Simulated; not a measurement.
Computed results, one entry a study.

**Stretching the linear Al chain**

The cell holds 1 atom: 1 Al. Its edges and angles: a = 7.500 Å, b = 7.500 Å, c = 2.415 Å, α = 90.0°, β = 90.0°, γ = 90.0°. Vacuum lies along a and b. The structure's axis is c.

```xyz
1
Lattice="7.5000 0.0000 0.0000 0.0000 7.5000 0.0000 0.0000 0.0000 2.4152" Properties=species:S:1:pos:R:3
Al    3.7500    3.7500    0.0000
```

```
method                           : DFT PBE, plane waves, PAW; relaxation of a chain's period (and 1 further level or step)
program                          : unnamed code
settings of one run              : cutoff 420 eV, 1×1×36 k-mesh, Fermi-Dirac occupations, smearing width 0.05 eV, collinear spin, starting moments 0.5 μB
cost                             : 11 runs, 1.9 min in all on 4 threads of Arm Neoverse V1, shared host (the runs of this entry)
notes                            : Values taken over the cell’s volume include its vacuum. The program’s warnings: seeded moment not kept. No search over magnetic orders was made; another may lie lower. For the perfect chain only parallel moments were started; its antiparallel and spiral orders were not tested. The lead’s cell of one atom keeps the chain straight and evenly spaced; a zigzag or dimerised form may lie lower.
relaxed cell length              : 2.415 Å
conductance at period × 0.88     : 2.00 G₀
conductance at period × 1.0      : 2.00 G₀
conductance at period × 1.13     : 2.00 G₀
conductance at period × 1.3      : 2.00 G₀
absolute moment at period × 0.88 : 0 μB
absolute moment at period × 1.0  : 0 μB
absolute moment at period × 1.3  : 0.622 μB
```

In these runs no moment survives at the shortest period, and one is present from a factor of 1.08 on: longer bonds narrow the bands, which favours exchange splitting. Transport is coherent and elastic here: the atoms are frozen, so scattering by vibrations plays no part.

[Logs are printed without paths, hosts, clocks, repeated set-up lines and the standing remarks that a program may print on its own settings, such as how far it seeks lower states.]

[Hosts, paths, dates, database ids (printed as entryN), source tags and the programs' standing remarks are cut or masked in the printed files.]
